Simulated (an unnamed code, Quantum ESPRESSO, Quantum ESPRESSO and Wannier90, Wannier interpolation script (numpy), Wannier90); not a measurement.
**free-standing square Co monolayer, spacing 2.65 A: anomalous Hall and Nernst conductivities from Wannier functions**

Aim: the intrinsic anomalous Hall and Nernst conductivities of free-standing square Co monolayer, spacing 2.65 A, and how far they are converged.

Program: Quantum ESPRESSO and Wannier90. Level of theory: PBE, plane waves, spinors with spin–orbit coupling; Wannier interpolation. Results are calculated unless marked as measured.

**1. The starting structure**

The cell holds 1 atom: 1 Co. Cell: a = 2.650 Å, b = 2.650 Å, c = 14.000 Å, α = 90.0°, β = 90.0°, γ = 90.0°. model lattice. Vacuum lies along c.

 

**2. The state with spin–orbit coupling**

Anomalous and spin Hall currents need spin–orbit coupling here, so the states are spinors from the start. The run fixes the density and the energy scale for the windows of the Wannier step. With the coupling on, the direction of the moments lowers the symmetry and decides which components may be finite.

Starting order: parallel moments, majority spin along (0.00, 0.00, 1.00).

The input, scf.in:

```
&control
  calculation = 'scf', prefix = 'w', outdir = './tmp', pseudo_dir = './pseudo'
/
&system
  ibrav = 0, nat = 1, ntyp = 1
  ecutwfc = 82
  occupations = 'smearing', smearing = 'fd', degauss = 0.003675
  nbnd = 29
  noncolin = .true., lspinorb = .true.
  starting_magnetization(1) = 0.176, angle1(1) = 0.0000, angle2(1) = 0.0000
/
&electrons
  conv_thr = 1e-09, mixing_beta = 0.4, mixing_mode = 'plain', electron_maxstep = 100
/
CELL_PARAMETERS angstrom
 2.65000000 0.00000000 0.00000000
 0.00000000 2.65000000 0.00000000
 0.00000000 0.00000000 14.00000000
ATOMIC_SPECIES
 Co 1.0 Co.upf
ATOMIC_POSITIONS crystal
 Co 0.00000000 0.00000000 0.50000000
K_POINTS automatic
 8 8 1 0 0 0
```

Run with:

```
OMP_NUM_THREADS=1 mpirun -n 2 pw.x -nk 2 -in scf.in > scf.out
```

Log:

```text
[excerpt: banner, timings and solver notes left out]
Program PWSCF v.7.5 starts
     bravais-lattice index     =            0
     lattice parameter (alat)  =       5.0078  a.u.
     unit-cell volume          =     663.4625 (a.u.)^3
     number of atoms/cell      =            1
     number of atomic types    =            1
     number of electrons       =        17.00
     number of Kohn-Sham states=           29
     kinetic-energy cutoff     =      82.0000  Ry
     charge density cutoff     =     328.0000  Ry
     scf convergence threshold =      1.0E-09
     mixing beta               =       0.4000
     number of iterations used =            8  plain     mixing
     Exchange-correlation= PBE
                           (   1   4   3   4   0   0   0)
     Noncollinear calculation with spin-orbit
     celldm(1)=   5.007774  celldm(2)=   0.000000  celldm(3)=   0.000000
     celldm(4)=   0.000000  celldm(5)=   0.000000  celldm(6)=   0.000000
     crystal axes: (cart. coord. in units of alat)
               a(1) = (   1.000000   0.000000   0.000000 )
               a(2) = (   0.000000   1.000000   0.000000 )
               a(3) = (   0.000000   0.000000   5.283019 )
     reciprocal axes: (cart. coord. in units 2 pi/alat)
               b(1) = (  1.000000  0.000000  0.000000 )
               b(2) = (  0.000000  1.000000  0.000000 )
               b(3) = (  0.000000  0.000000  0.189286 )
     PseudoPot. # 1 for Co read from file:
     ./pseudo/Co.upf
     Pseudo is Norm-conserving + core correction, Zval = 17.0
     Generated using ONCVPSP code by D. R. Hamann
     atomic species   valence    mass     pseudopotential
     Co               17.00     1.00000     Co( 1.00)
     16 Sym. Ops., with inversion, found
   Cartesian axes
     site n.     atom                  positions (alat units)
         1        Co     tau(   1) = (   0.0000000   0.0000000   2.6415094  )
     number of k points=    15  Fermi-Dirac smearing, width (Ry)=  0.0037
                       cart. coord. in units 2pi/alat
        k(    1) = (   0.0000000   0.0000000   0.0000000), wk =   0.0156250
        k(    2) = (   0.0000000   0.1250000   0.0000000), wk =   0.0625000
        k(    3) = (   0.0000000   0.2500000   0.0000000), wk =   0.0625000
        k(    4) = (   0.0000000   0.3750000   0.0000000), wk =   0.0625000
        k(    5) = (   0.0000000  -0.5000000   0.0000000), wk =   0.0312500
        k(    6) = (   0.1250000   0.1250000   0.0000000), wk =   0.0625000
        k(    7) = (   0.1250000   0.2500000   0.0000000), wk =   0.1250000
        k(    8) = (   0.1250000   0.3750000   0.0000000), wk =   0.1250000
[... cut ...]
          k = 0.2500-0.5000 0.0000 (  8302 PWs)   bands (ev):
   -97.8360 -95.6865 -61.9711 -61.7232 -60.4889 -59.1706 -58.7136 -58.2742
    -4.8130  -4.4778  -4.4046  -3.9357  -3.5099  -2.6886  -2.6512  -2.1278
    -1.9961  -1.3258   1.2054   1.5202   1.6553   2.3803   5.4663   5.9419
     7.3000   7.3162   8.7533   8.8446   8.9040
          k = 0.3750 0.3750 0.0000 (  8326 PWs)   bands (ev):
   -97.8345 -95.6849 -61.9774 -61.7228 -60.4971 -59.1769 -58.7127 -58.2835
    -5.0743  -4.3171  -4.2947  -4.2012  -3.0527  -2.9783  -2.4807  -2.3181
    -1.3295  -1.3099   0.4711   0.8862   5.0540   5.2838   5.5791   5.9333
     7.8532   8.1381   8.2785   8.5960   9.4308
          k = 0.3750-0.5000 0.0000 (  8348 PWs)   bands (ev):
   -97.8334 -95.6837 -61.9820 -61.7227 -60.5027 -59.1818 -58.7123 -58.2896
    -5.1948  -4.3781  -4.2532  -4.2092  -3.0683  -2.8294  -2.5343  -2.3291
    -1.2717  -1.0482   2.7672   2.8609   3.0465   3.1901   7.2044   7.7547
     8.7407   8.7723   8.7874   9.4690   9.6454
          k =-0.5000-0.5000 0.0000 (  8340 PWs)   bands (ev):
   -97.8323 -95.6826 -61.9866 -61.7224 -60.5082 -59.1866 -58.7115 -58.2957
    -5.3331  -4.3621  -4.2893  -4.2087  -3.2124  -2.5465  -2.4997  -2.4055
    -1.2001  -0.6297   3.8527   3.9321   3.9742   4.0506   6.8651   7.8318
     8.1745   8.5466   8.6984   9.4684  10.4959
     the Fermi energy is    -1.7971 ev
!    total energy              =    -305.85873832 Ry
     estimated scf accuracy    <          3.0E-10 Ry
     smearing contrib. (-TS)   =      -0.00101411 Ry
     internal energy E=F+TS    =    -305.85772421 Ry
     The total energy is F=E-TS. E is the sum of the following terms:
     one-electron contribution =    -687.02959551 Ry
     hartree contribution      =     342.82550371 Ry
     xc contribution           =     -55.84253435 Ry
     ewald contribution        =      94.18890194 Ry
     total magnetization       =     0.00    -0.00     2.15 Bohr mag/cell
     absolute magnetization    =     2.31 Bohr mag/cell
     convergence has been achieved in  14 iterations
     XML data file, charge density, pseudopotentials, collected wavefunctions
     Called by init_run:
     Called by electrons:
     Called by c_bands:
     Called by *egterg:
     Called by h_psi:
                                        0.00s GPU  (     432 calls)
     General routines
     Parallel routines
=------------------------------------------------------------------------------=
   JOB DONE.
=------------------------------------------------------------------------------=
=------------------------------------------------------------------------------=
   JOB DONE.
=------------------------------------------------------------------------------=
```

Elapsed: 61 s, on 2 MPI ranks of Arm Neoverse V2, shared host.

Numbers from this step:

```yaml
fermi_energy: -1.797 eV
magnetization: 0, 0, 2.15 μB
absolute_magnetization: 2.31 μB
```

Spin moment in the sphere by atom:

```
atom  x (μB)  y (μB)  z (μB)  size
 Co1    0.00    0.00    2.19  2.19
```

The run ends ferromagnetic, in the typed pattern.

**3. States along a path**

A path that lies mostly off the mesh serves as the test of the interpolation.

The input, bands.in:

```
&control
  calculation = 'bands', prefix = 'w', outdir = './tmp', pseudo_dir = './pseudo', verbosity = 'low'
/
&system
  ibrav = 0, nat = 1, ntyp = 1
  ecutwfc = 82
  occupations = 'smearing', smearing = 'fd', degauss = 0.003675
  nbnd = 29
  noncolin = .true., lspinorb = .true.
  starting_magnetization(1) = 0.176, angle1(1) = 0.0000, angle2(1) = 0.0000
/
&electrons
  conv_thr = 1e-09, mixing_beta = 0.4, mixing_mode = 'plain', electron_maxstep = 100, diago_full_acc = .true.
/
CELL_PARAMETERS angstrom
 2.65000000 0.00000000 0.00000000
 0.00000000 2.65000000 0.00000000
 0.00000000 0.00000000 14.00000000
ATOMIC_SPECIES
 Co 1.0 Co.upf
ATOMIC_POSITIONS crystal
 Co 0.00000000 0.00000000 0.50000000
K_POINTS crystal_b
4
 0.00000000 0.00000000 0.00000000 10
 0.00000000 0.50000000 0.00000000 10
 0.50000000 0.50000000 0.00000000 10
 0.00000000 0.00000000 0.00000000 10
```

Run with:

```
OMP_NUM_THREADS=1 mpirun -n 2 pw.x -nk 2 -in bands.in > bands.out
```

Log:

```text
[excerpt: banner, timings and solver notes left out]
[banner, memory and clock lines left out]
     bravais-lattice index     =            0
     lattice parameter (alat)  =       5.0078  a.u.
     unit-cell volume          =     663.4625 (a.u.)^3
     number of atoms/cell      =            1
     number of atomic types    =            1
     number of electrons       =        17.00
     number of Kohn-Sham states=           29
     kinetic-energy cutoff     =      82.0000  Ry
     charge density cutoff     =     328.0000  Ry
     Exchange-correlation= PBE
[...]
-2.0900  -1.6830  -1.5298  -0.7539  -0.6694  -0.5344   2.3828   2.3890
     3.4498   3.5284   3.9199   3.9933   6.9505
          k = 0.0000 0.0000 0.0000 (  8301 PWs)   bands (ev):
   -97.8468 -95.6981 -61.9226 -61.7254 -60.4307 -59.1187 -58.7195 -58.2105
    -6.4606  -6.1602  -4.8501  -4.6505  -3.6097  -3.5352  -3.4730  -3.3201
    -2.1181  -1.5552  -1.4762  -0.9094  -0.7887  -0.6321   2.2802   2.2846
     3.3355   3.4169   3.8171   3.8933   6.8367
     XML data file, pseudopotentials, collected wavefunctions
                                        0.00s GPU  (     923 calls)
                                        0.00s GPU  (     923 calls)
```

It took 65 s on 2 MPI ranks; 2.2 min of CPU time.

**4. States on the Wannier mesh**

This interface needs every point of a uniform mesh, without symmetry, and many empty states for the outer window.

The input, nscf.in:

```
&control
  calculation = 'nscf', prefix = 'w', outdir = './tmp', pseudo_dir = './pseudo', verbosity = 'low'
/
&system
  ibrav = 0, nat = 1, ntyp = 1
  ecutwfc = 82
  occupations = 'smearing', smearing = 'fd', degauss = 0.003675
  nbnd = 89
  noncolin = .true., lspinorb = .true.
  starting_magnetization(1) = 0.176, angle1(1) = 0.0000, angle2(1) = 0.0000
  nosym = .true., noinv = .true.
/
&electrons
  conv_thr = 1e-09, mixing_beta = 0.4, mixing_mode = 'plain', electron_maxstep = 100, diago_full_acc = .true.
/
CELL_PARAMETERS angstrom
 2.65000000 0.00000000 0.00000000
 0.00000000 2.65000000 0.00000000
 0.00000000 0.00000000 14.00000000
ATOMIC_SPECIES
 Co 1.0 Co.upf
ATOMIC_POSITIONS crystal
 Co 0.00000000 0.00000000 0.50000000
K_POINTS crystal
25
 0.0000000000 0.0000000000 0.0000000000 0.04000000
 0.0000000000 0.2000000000 0.0000000000 0.04000000
 0.0000000000 0.4000000000 0.0000000000 0.04000000
 ... (the rest of the uniform mesh)
```

Run with:

```
OMP_NUM_THREADS=1 mpirun -n 2 pw.x -nk 2 -in nscf.in > nscf.out
```

Log:

```text
[excerpt: banner, timings and solver notes left out]
[banner, memory and clock lines left out]
     bravais-lattice index     =            0
     lattice parameter (alat)  =       5.0078  a.u.
     unit-cell volume          =     663.4625 (a.u.)^3
     number of atoms/cell      =            1
     number of atomic types    =            1
     number of electrons       =        17.00
     number of Kohn-Sham states=           89
     kinetic-energy cutoff     =      82.0000  Ry
     charge density cutoff     =     328.0000  Ry
[...]
20.6670  20.6864  20.9833  20.9927  21.5162  21.5435  21.5683  21.5704
    21.5821  21.5893  21.6053  21.7391  22.7297  22.9588  25.6730  25.8410
    26.4795  26.5221  26.5605  26.5873  26.6824  26.7425  26.8218  26.9414
    26.9677  27.0249  28.3117  28.4810  28.9112  28.9138  29.4204  29.4714
    30.1655
     the Fermi energy is    -1.7709 ev
     (compare with:    -1.7971 eV, computed in scf)
     XML data file, pseudopotentials, collected wavefunctions
                                        0.00s GPU  (     873 calls)
                                        0.00s GPU  (     873 calls)
```

The job ended after 4.2 min (2 MPI ranks; 8.5 min of CPU time).

**5. The interface to Wannier90**

Overlaps between neighbouring points give spreads and the position operator; the spin matrices serve the spin current.

The input, pw2wan.in:

```
&inputpp
  outdir = './tmp', prefix = 'w', seedname = 'w'
  write_mmn = .true., write_amn = .true., write_spn = .true., spn_formatted = .true.
/
```

Run with:

```
OMP_NUM_THREADS=1 mpirun -n 2 pw2wannier90.x -in pw2wan.in > pw2wannier90.out
```

Log:

```text
[excerpt: banner, timings and solver notes left out]
[banner, memory and clock lines left out]
     Reading nscf_save data
     ./tmp/w.save/
     IMPORTANT: XC functional enforced from input :
     Exchange-correlation= PBE
                           (   1   4   3   4   0   0   0)
     Any further DFT definition will be discarded
     Please, verify this is what you really want
     Reading collected, re-writing distributed wavefunctions
      Spin CASE ( non-collinear )
  Wannier mode is: standalone
  -----------------
  *** Reading nnkp
  -----------------
[...]
0.000000    0.000000    2.641509  1  1  1    1.000000
[... cut ...]
  *** Compute  A projections
  Number of local k points =       25
  AMN calculated
  ---------------
  *** Compute  M
  ---------------
  Number of local k points =       25
  MMN calculated
  ------------------
  *** Compute  Spin
  ------------------
  Number of local k points =       25
  SPIN calculated
  *** Orbital terms are not computed
  *** SHC terms are not computed
  ----------------
  *** Write bands
  ----------------
  *** Plot info is not printed
  *** Parity info is not printed
  ------------
  *** Stop pp
  ------------
     Internal routines:
     Internal routines:
```

Elapsed: 35 s, on 2 MPI ranks; 71 s of CPU time.

**6. A changed input**

This run tests a mistake that is easy to make.

The input, w.win:

```
num_wann = 16
num_bands = 81
exclude_bands = 1-8
dis_win_max = 25.93
dis_froz_max = 1.2
dis_num_iter = 100
dis_conv_tol = 1e-7
dis_mix_ratio = 0.8
num_iter = 0
conv_tol = 1e-6
conv_window = 4
num_print_cycles = 50
guiding_centres = true
spinors = true
spn_formatted = true
write_u_matrices = true
begin projections
f=0.000000,0.000000,0.500000:s;p;d
end projections
begin unit_cell_cart
ang
 2.65000000 0.00000000 0.00000000
 0.00000000 2.65000000 0.00000000
 0.00000000 0.00000000 14.00000000
end unit_cell_cart
begin atoms_frac
Co 0.00000000 0.00000000 0.50000000
end atoms_frac
mp_grid = 5 5 1
begin kpoints
 0.0000000000 0.0000000000 0.0000000000
 0.0000000000 0.2000000000 0.0000000000
 0.0000000000 0.4000000000 0.0000000000
 ... (the rest of the uniform mesh)
end kpoints
```

Run with:

```
OMP_NUM_THREADS=1 wannier90.x w > wannier90_bad.out
```

Log:

```text
[excerpt: banners, tables of k-points and intermediate centres left out]
                                    SYSTEM
                                    ------
                              Lattice Vectors (Ang)
                    a_1     2.650000   0.000000   0.000000
                    a_2     0.000000   2.650000   0.000000
                    a_3     0.000000   0.000000  14.000000
                   Unit Cell Volume:      98.31500  (Ang^3)
                        Reciprocal-Space Vectors (Ang^-1)
                    b_1     2.371013   0.000000   0.000000
                    b_2     0.000000   2.371013   0.000000
                    b_3     0.000000   0.000000   0.448799
 *----------------------------------------------------------------------------*
 |   Site       Fractional Coordinate          Cartesian Coordinate (Ang)     |
 +----------------------------------------------------------------------------+
 | co   1   0.00000   0.00000   0.50000   |    0.00000   0.00000   7.00000    |
 *----------------------------------------------------------------------------*
                                ------------
                                K-POINT GRID
                                ------------
[... cut ...]
 *------------------------------- DISENTANGLE --------------------------------*
 |  Using band disentanglement                :                 T             |
 |  Total number of iterations                :               100             |
 |  Mixing ratio                              :             0.800             |
 |  Convergence tolerence                     :         1.000E-07             |
 |  Convergence window                        :                 3             |
 *----------------------------------------------------------------------------*
 *---------------------------------- K-MESH ----------------------------------*
 +----------------------------------------------------------------------------+
 |                    Distance to Nearest-Neighbour Shells                    |
 |                    ------------------------------------                    |
 |          Shell             Distance (Ang^-1)          Multiplicity         |
 |          -----             -----------------          ------------         |
 +----------------------------------------------------------------------------+
 | The b-vectors are chosen automatically                                     |
 | The following shells are used:                       1,  2                 |
 +----------------------------------------------------------------------------+
 |                        Shell   # Nearest-Neighbours                        |
 |                        -----   --------------------                        |
 |                          1               2                                 |
 |                          2               4                                 |
 +----------------------------------------------------------------------------+
 | Completeness relation is fully satisfied [Eq. (B1), PRB 56, 12847 (1997)]  |
 +----------------------------------------------------------------------------+
 |                  b_k Vectors (Ang^-1) and Weights (Ang^2)                  |
 |                  ----------------------------------------                  |
 |            No.         b_k(x)      b_k(y)      b_k(z)        w_b           |
 |            ---        --------------------------------     --------        |
 +----------------------------------------------------------------------------+
 |                           b_k Directions (Ang^-1)                          |
 |                           -----------------------                          |
 |            No.           x           y           z                         |
 |            ---        --------------------------------                     |
 +----------------------------------------------------------------------------+
 Starting a new Wannier90 calculation ...
 Reading overlaps from w.mmn
 Reading projections from w.amn
 Exiting.......
 w.amn has too many projections to be used without selecting a subset
 (rank: 0)
```

The input was rejected at the start.

The program's message: “w.amn has too many projections to be used without selecting a subset”

The fault put into the input: num_wann against the projections.

The number of functions must equal the number of projections that were written, unless a subset of them is selected.

(Part 1 of 3 ends here.)

[Logs and program files are shortened in this print: banners, set-up blocks, solver, clock and traceback lines can be left out without a mark of their own.]

[Logs are printed without paths, hosts, clocks, repeated set-up lines and the standing remarks that a program may print on its own settings, such as how far it seeks lower states.]

[Hosts, paths, dates, database ids (printed as entryN), source tags and the programs' standing remarks are cut or masked in the printed files.]

[Where a cell is said to come from a database of computed structures, the database is the Materials Project.]

[Lattice constants of own cells that a recipe calls measured were typed without a cited source.]
